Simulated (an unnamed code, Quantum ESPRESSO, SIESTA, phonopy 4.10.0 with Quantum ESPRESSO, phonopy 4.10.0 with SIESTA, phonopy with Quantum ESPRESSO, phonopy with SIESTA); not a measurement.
# CsNa (Pm-3m): phonons from several programs

How far do programs and bases agree on the phonons of CsNa (Pm-3m)?

Main program and level: Quantum ESPRESSO 7.5; DFT LDA, plane waves, GBRV ultrasoft pseudopotentials (first level).

Most raw output is cut from this account.

The structure was built from a prototype and need not be the compound's stable phase.

### 1. The starting structure

Symmetry: Pm-3m, No. 221, cubic system. The conventional cell has a = 4.494 Å, b = 4.494 Å, c = 4.494 Å, α = 90.00°, β = 90.00°, γ = 90.00°. Cs has 8 Na at 3.89 Å nearest. Nearest to Na lie 8 Cs at 3.89 Å. Farther neighbours are not listed.

### 2. A probe with smearing

A cheap run with smearing and empty bands tells whether the crystal has a gap, which sets the smearing width and the k meshes later on.

This step: DFT LDA, scalar-relativistic, plane waves, PAW; PAW set soft_1 (unnamed code).

Input file input.yaml:

```yaml
crystal:
  lattice:
    - [4.49449, 0.0, 0.0]
    - [0.0, 4.49449, 0.0]
    - [0.0, 0.0, 4.49449]
  atoms:
    - { symbol: Cs, position: [0.0, 0.0, 0.0] }
    - { symbol: Na, position: [0.5, 0.5, 0.5] }
kpoints:
  mp_grid: { grid: [4, 4, 4] }
hamiltonian:
  xc: lda
  pseudopotentials: { kind: paw, paw: { folder: soft_1 }, xc_functional: pbe }
scf:
  occupations: { method: gaussian, width: 0.1 }
output:
  forces: true
  stress: true
  eigenvalues: true
```

Started as:

```
$ dft run input.yaml --threads 8 --pin off --max-ram 17408MiB --backend cpu --events-out ev --progress --plain --runs-dir out
```

It took 0.31 s on 8 threads of Arm Neoverse V2, shared host; peak memory 0.33 GiB; 1 s of CPU time.

Worked out from the results:

```yaml
pressure: 1.679 GPa
volume_per_atom: 45.40 Å³
gap_on_the_k_mesh: 0 eV
```

No gap opens on this mesh, so smearing is kept; the start stands at 1.7 GPa.

### 3. Relaxing the cell, Quantum ESPRESSO LDA

A level has its own equilibrium cell, which is sought here; levels that aren't relaxed below take the first one's cell. Plane waves with GBRV ultrasoft potentials: the basis doesn't move with the atoms and converges with the cutoff.

This step: DFT LDA, plane waves, GBRV ultrasoft pseudopotentials (Quantum ESPRESSO 7.5).

Input file relax.py:

```python
import os
import numpy as np
from ase.io import read, write
from ase.calculators.espresso import Espresso, EspressoProfile
from ase.constraints import FixSymmetry
from ase.optimize import BFGS
from ase.filters import FrechetCellFilter

def calculator(label):
    return Espresso(profile=EspressoProfile(command='mpirun -n 8 pw.x -nk 8', pseudo_dir=os.path.abspath('pseudo')), directory=label,
                    pseudopotentials={'Cs': 'Cs.upf', 'Na': 'Na.upf'}, kpts=(10, 10, 10),
                    input_data=dict(ecutwfc=61.0, ecutrho=366.0, occupations='smearing', smearing='fd', degauss=0.00735, conv_thr=1e-10,
                                    mixing_beta=0.7, electron_maxstep=200, tprnfor=True, tstress=True))

atoms = read('POSCAR')
atoms.set_constraint(FixSymmetry(atoms, symprec=1e-3))
atoms.calc = calculator('relax')
opt = BFGS(FrechetCellFilter(atoms), trajectory='relax.traj')
if not opt.run(fmax=0.002, steps=80):
    raise RuntimeError('relaxation not converged')
print('cell', atoms.cell.cellpar().round(4), 'volume per atom', round(atoms.get_volume() / len(atoms), 4))
```

Input file POSCAR:

```
Cs Na
 1.0000000000000000
     4.4944899999999999    0.0000000000000000    0.0000000000000000
     0.0000000000000000    4.4944899999999999    0.0000000000000000
     0.0000000000000000    0.0000000000000000    4.4944899999999999
 Cs  Na 
   1   1
Direct
  0.0000000000000000  0.0000000000000000  0.0000000000000000
  0.5000000000000000  0.5000000000000000  0.5000000000000000
```

Started as:

```
$ python relax.py
```

The steps of the relaxation:

```tsv
step	energy less that of the first step (eV)	volume (Å³)
1	0.0000	90.79
2	-0.0112	91.80
3	-0.1315	114.81
4	-0.1337	118.20
5	-0.1337	118.84
```

```tsv
conventional cell, symmetrised	before	after	change
a (Å)	4.494	4.916	+9.4 %
b (Å)	4.494	4.916	+9.4 %
c (Å)	4.494	4.916	+9.4 %
volume (Å³/atom)	45.40	59.42	+30.9 %
```

Final coordinates:

```xyz
2
Lattice="4.9164 0.0000 0.0000 0.0000 4.9164 0.0000 0.0000 0.0000 4.9164" Properties=species:S:1:pos:R:3 pbc="T T T"
Cs    0.0000    0.0000    0.0000
Na    2.4582    2.4582    2.4582
```

Numbers from this step:

- volume per atom: 59.42 Å³

The cutoff is raised for this step, since the stress converges more slowly than the forces and a low one would shrink the cell.

### 4. Displaced cells, Quantum ESPRESSO LDA (own cell)

Moving one atom of a 2×2×2 supercell by 0.03 Å and reading all forces gives a row of force constants; symmetry keeps the number of cells small.

Input file forces.py:

```python
import os
import numpy as np
from ase.io import read, write
from ase.calculators.espresso import Espresso, EspressoProfile
from glob import glob

def calculator(label):
    return Espresso(profile=EspressoProfile(command='mpirun -n 8 pw.x -nk 8', pseudo_dir=os.path.abspath('pseudo')), directory=label,
                    pseudopotentials={'Cs': 'Cs.upf', 'Na': 'Na.upf'}, kpts=(4, 4, 4),
                    input_data=dict(ecutwfc=45.0, ecutrho=270.0, occupations='smearing', smearing='fd', degauss=0.00735, conv_thr=1e-10,
                                    mixing_beta=0.7, electron_maxstep=200, tprnfor=True, tstress=False))

forces = []
for name in sorted(glob('POSCAR-*')):
    atoms = read(name, format='vasp')
    atoms.calc = calculator(name.replace('POSCAR', 'disp'))
    forces.append(atoms.get_forces())
    print(name, 'energy', round(atoms.get_potential_energy(), 6), 'eV  largest force', round(float(abs(forces[-1]).max()), 5), 'eV/A', flush=True)
np.save('forces.npy', np.array(forces))
```

Input file POSCAR:

```
Cs Na
 1.0000000000000000
     4.9164376000000010    0.0000000000000000    0.0000000000000000
     0.0000000000000000    4.9164376000000010    0.0000000000000000
     0.0000000000000000    0.0000000000000000    4.9164376000000010
 Cs  Na 
   1   1
Direct
  0.0000000000000000  0.0000000000000000  0.0000000000000000
  0.5000000000000000  0.5000000000000000  0.5000000000000000
```

Input file displace.py:

```python
import phonopy
from phonopy.interface.calculator import read_crystal_structure, write_supercells_with_displacements

cell, info = read_crystal_structure('POSCAR', interface_mode='vasp')
ph = phonopy.Phonopy(cell, supercell_matrix=[2, 2, 2], primitive_matrix='P')
ph.generate_displacements(distance=0.03)
write_supercells_with_displacements('vasp', ph.supercell, ph.supercells_with_displacements)
ph.save('phonopy_disp.yaml')
print(len(ph.supercells_with_displacements), 'displaced supercells of', len(ph.supercell), 'atoms')
```

Started as:

```
$ python displace.py
$ python forces.py
```

The largest force components lie between 0.013 and 0.021 eV/Å. The forces are taken at 45 Ry, well under the cutoff of the relaxation, so they carry a larger basis error.

### 5. From forces to phonons, Quantum ESPRESSO LDA (own cell)

Forces over shifts give the constants, symmetry fills in the rest, and the drift of the forces is removed so that the acoustic modes vanish at Γ. Only wavevectors that fit the supercell are exact.

Input file phonons.py:

```python
import numpy as np
import phonopy

ph = phonopy.load('phonopy_disp.yaml', produce_fc=False, is_nac=False)
f = np.load('forces.npy')
ph.forces = f - f.mean(axis=1, keepdims=True)
ph.produce_force_constants()
ph.symmetrize_force_constants()
ph.run_mesh([2, 2, 2], is_gamma_center=True)
for q, w, x in zip(ph.mesh.qpoints, ph.mesh.weights, ph.mesh.frequencies):
    print('q', np.round(q, 4), 'weight', w, 'THz', np.round(x, 3))
ph.run_mesh([15, 15, 15], is_gamma_center=True)
ph.run_thermal_properties(temperatures=[100, 300], cutoff_frequency=0.05)
for t, F, S, C in zip(*ph.thermal_properties.thermal_properties):
    print(f'T {t:.0f} K  F {F:.3f} kJ/mol  S {S:.3f} J/K/mol  Cv {C:.3f} J/K/mol')
```

Started as:

```
$ python phonons.py
```

Numbers from this step:

```yaml
share_of_modes_beyond_3i_cm_minus1_on_the_dense_interpolated_mesh: 0.0135
lowest_frequency_on_the_path: -9.656 cm⁻¹
highest_optical_zone_centre_mode_no_lo_to_term: 85.27 cm⁻¹
lowest_optical_zone_centre_mode: 85.27 cm⁻¹
lowest_mode_on_the_q_mesh_acoustic_ones_at_the_zone_centre_apart: -9.56 cm⁻¹
```

No LO-TO term; unit eigenvectors of the mass-weighted matrix. The modes at Γ (shares of kinetic energy by element, %):

```tsv
mode	frequency (cm⁻¹)	symmetry	Cs %	Na %
1	0.0	T1u	85	15
2	0.0	T1u	85	15
3	0.0	T1u	85	15
4	85.3	T1u	15	85
5	85.3	T1u	15	85
6	85.3	T1u	15	85
```

Displacements in mode 5 (85.3 cm⁻¹), the largest set to 1:
```
Cs1  0.00 -0.17  0.00
Na2  0.00  1.00  0.00
```

Frequencies (cm⁻¹) at each irreducible wavevector; negative means imaginary. Frequencies by wavevector:

```tsv
q (fractions)	star	mode 1	mode 2	mode 3	mode 4	mode 5	mode 6
0 0 0	1	0	0	0	85.27	85.27	85.27
-0.5 0 0	3	31.04	31.04	41.28	56.38	77.65	77.65
-0.5 -0.5 0	3	-9.56	-9.56	28.2	76.48	76.48	81.77
-0.5 -0.5 -0.5	1	44.3	44.3	44.3	64.53	64.53	64.53
```

Phonopy, no LO-TO term. Phonon branches along the path, in cm⁻¹:

```tsv
point	branch 1	branch 2	branch 3	branch 4	branch 5	branch 6
Γ	0	0	0	85	85	85
halfway	21	21	24	74	82	82
X	31	31	41	56	78	78
halfway	15	29	30	69	77	80
M	-10	-10	28	76	76	82
halfway	-8	26	38	69	79	81
Γ	0	0	0	85	85	85
halfway	24	24	33	73	76	76
R	44	44	44	64	64	64
halfway	17	31	37	70	72	78
X	31	31	41	56	78	78
jump to R	44	44	44	64	64	64
halfway	27	27	37	72	72	74
M	-10	-10	28	76	76	82
```

Phonopy on the run's constants, 11x11x11 mesh, Gaussian sigma 2.0 cm-1. The phonon density of states by wavenumber; read off at these points; values in 1/cm⁻¹/cell:

```tsv
wavenumber (cm⁻¹)	Cs	Na
-15.0	8.9e-5	4.1e-5
-10.0	0.00434	0.00173
-5.0	0.00739	0.00257
0.0	0.00333	0.00104
5.0	0.0235	0.00749
10.0	0.0269	0.00815
15.0	0.0504	0.0134
17.3	0.0573	0.0156
20.0	0.0463	0.0121
25.0	0.0723	0.0113
30.0	0.128	0.0125
35.0	0.117	0.0072
40.0	0.0397	0.00148
45.0	0.00387	9.5e-5
50.0	7.1e-6	0
55.0	4.0e-5	5.5e-4
60.0	8.7e-4	0.00693
65.0	0.00528	0.0364
70.0	0.0206	0.121
75.0	0.0280	0.148
76.4	0.0299	0.177
78.6	0.0267	0.210
80.0	0.0209	0.190
85.0	0.00329	0.0246
90.0	2.7e-5	1.8e-4
95.0	0	0
```

The thermal lines of the log leave the imaginary modes out and are not taken as results.

The lowest mode on the 2×2×2 mesh, acoustic ones at Γ apart, lies at -10 cm⁻¹.

### 6. The level's own cell, SIESTA LDA DZP

A level has its own equilibrium cell, which is sought here; levels that aren't relaxed below take the first one's cell. Strictly confined atomic orbitals (DZP) keep the basis small; forces then carry an error of the basis and a ripple from the real-space grid.

This step: DFT LDA, numerical atomic orbitals (DZP), PseudoDojo norm-conserving pseudopotentials converted to PSML (SIESTA 5.4.2).

Input file relax.py:

```python
import os
import numpy as np
from ase.io import read, write
from ase.units import Rydberg
from ase.calculators.siesta import Siesta
from ase.calculators.siesta.parameters import Species
from ase.constraints import FixSymmetry
from ase.optimize import BFGS
from ase.filters import FrechetCellFilter

def calculator(label):
    return Siesta(label='siesta', directory=label, command='mpirun -n 8 siesta < PREFIX.fdf > PREFIX.out', xc='PW92', basis_set='DZP',
                  energy_shift=0.005 * Rydberg, mesh_cutoff=800 * Rydberg, spin='non-polarized', pseudo_path=os.path.abspath('pseudo'), symlink_pseudos=True,
                  species=[Species(symbol=e, basis_set='DZP', pseudopotential=e + '.psml') for e in ['Cs', 'Na']],
                  fdf_arguments={'kgrid.MonkhorstPack': ['8 0 0 0.0', '0 8 0 0.0', '0 0 8 0.0'], 'SCF.DM.Tolerance': 1e-6, 'MaxSCFIterations': 200, 'SCF.MustConverge': True,
                                 'ElectronicTemperature': '0.1 eV', 'SCF.Mixer.Weight': 0.2, 'SCF.Mixer.History': 8, 'Diag.ParallelOverK': True,
                                 'Grid.CellSampling': ['0.5 0.5 0.0', '0.5 0.0 0.5', '0.0 0.5 0.5']})

atoms = read('POSCAR')
atoms.set_constraint(FixSymmetry(atoms, symprec=1e-3))
atoms.calc = calculator('relax')
opt = BFGS(FrechetCellFilter(atoms), trajectory='relax.traj')
if not opt.run(fmax=0.002, steps=80):
    raise RuntimeError('relaxation not converged')
print('cell', atoms.cell.cellpar().round(4), 'volume per atom', round(atoms.get_volume() / len(atoms), 4))
```

POSCAR is that of step 4.

Started as:

```
$ python relax.py
```

The steps of the relaxation:

```tsv
step	energy less that of the first step (eV)	volume (Å³)
1	0.0000	118.84
2	-0.0029	119.51
3	-0.0260	130.19
4	-0.0265	131.85
5	-0.0265	132.11
```

```tsv
conventional cell, symmetrised	before	after	change
a (Å)	4.916	5.093	+3.6 %
b (Å)	4.916	5.093	+3.6 %
c (Å)	4.916	5.093	+3.6 %
volume (Å³/atom)	59.42	66.05	+11.2 %
```

Final coordinates:

```
Cs Na
1.0
     5.09300    0.00000    0.00000
     0.00000    5.09300    0.00000
     0.00000    0.00000    5.09300
Cs Na
1 1
Direct
  0.00000 0.00000 0.00000
  0.50000 0.50000 0.50000
```

Numbers from this step:

* volume per atom: 66.05 Å³

Its volume is 11.2 % above that of the first level, more than one functional should allow: the basis or the potentials of one of the two are at fault.

### 7. Forces on displaced supercells, SIESTA LDA DZP (own cell)

Input file forces.py:

```python
import os
import numpy as np
from ase.io import read, write
from ase.units import Rydberg
from ase.calculators.siesta import Siesta
from ase.calculators.siesta.parameters import Species
from glob import glob

def calculator(label):
    return Siesta(label='siesta', directory=label, command='mpirun -n 8 siesta < PREFIX.fdf > PREFIX.out', xc='PW92', basis_set='DZP',
                  energy_shift=0.005 * Rydberg, mesh_cutoff=800 * Rydberg, spin='non-polarized', pseudo_path=os.path.abspath('pseudo'), symlink_pseudos=True,
                  species=[Species(symbol=e, basis_set='DZP', pseudopotential=e + '.psml') for e in ['Cs', 'Na']],
                  fdf_arguments={'kgrid.MonkhorstPack': ['4 0 0 0.0', '0 4 0 0.0', '0 0 4 0.0'], 'SCF.DM.Tolerance': 1e-6, 'MaxSCFIterations': 200, 'SCF.MustConverge': True,
                                 'ElectronicTemperature': '0.1 eV', 'SCF.Mixer.Weight': 0.2, 'SCF.Mixer.History': 8, 'Diag.ParallelOverK': True,
                                 'Grid.CellSampling': ['0.5 0.5 0.0', '0.5 0.0 0.5', '0.0 0.5 0.5']})

forces = []
for name in sorted(glob('POSCAR-*')):
    atoms = read(name, format='vasp')
    atoms.calc = calculator(name.replace('POSCAR', 'disp'))
    forces.append(atoms.get_forces())
    print(name, 'energy', round(atoms.get_potential_energy(), 6), 'eV  largest force', round(float(abs(forces[-1]).max()), 5), 'eV/A', flush=True)
np.save('forces.npy', np.array(forces))
```

Input file POSCAR:

```
Cs Na
 1.0000000000000000
     5.0930028999999992    0.0000000000000000    0.0000000000000000
     0.0000000000000000    5.0930028999999992    0.0000000000000000
     0.0000000000000000    0.0000000000000000    5.0930028999999992
 Cs  Na 
   1   1
Direct
  0.0000000000000000  0.0000000000000000  0.0000000000000000
  0.5000000000000000  0.5000000000000000  0.5000000000000000
```

displace.py is that of step 4.

Started as:

```
$ python displace.py
$ python forces.py
```

Numbers from this step:

```yaml
net_force_left_over_by_displaced_cell: 1.00e-5, 0 eV/Å
```

The largest force components lie between 0.014 and 0.023 eV/Å.

### 8. Force constants by phonopy, SIESTA LDA DZP (own cell)

phonons.py is that of step 5.

Started as:

```
$ python phonons.py
```

Worked out from the results:

| Property | Result |
| --- | --- |
| share of modes beyond 3i cm⁻¹ on the dense interpolated mesh | 0 |
| mean frequency | 53.1 cm⁻¹ |
| Debye temperature (second moment) | 110 K |
| logarithmic mean frequency | 45.5 cm⁻¹ |
| lowest frequency on the path | 0 cm⁻¹ |
| highest optical zone-centre mode (no LO-TO term) | 84.75 cm⁻¹ |
| lowest optical zone-centre mode | 84.75 cm⁻¹ |
| lowest mode on the q mesh (acoustic ones at the zone centre apart) | 12.91 cm⁻¹ |
| zero-point energy per atom | 9.86 meV |
| heat capacity at 300 K | 24.78 J/(mol atoms K) |
| vibrational entropy at 300 K | 63.00 J/(mol atoms K) |

No LO-TO term; unit eigenvectors of the mass-weighted matrix. The modes at Γ (shares of kinetic energy by element, %):

```tsv
mode	frequency (cm⁻¹)	symmetry	Cs %	Na %
1	0.0	T1u	85	15
2	0.0	T1u	85	15
3	0.0	T1u	85	15
4	84.8	T1u	15	85
5	84.8	T1u	15	85
6	84.8	T1u	15	85
```

(Part 1 of 2 ends here.)

[Host names and launcher messages were left out of these logs when they were recorded.]

[Logs are printed without paths, hosts, clocks, repeated set-up lines and the standing remarks that a program may print on its own settings, such as how far it seeks lower states.]

[Hosts, paths, dates, database ids (printed as entryN), source tags and the programs' standing remarks are cut or masked in the printed files.]
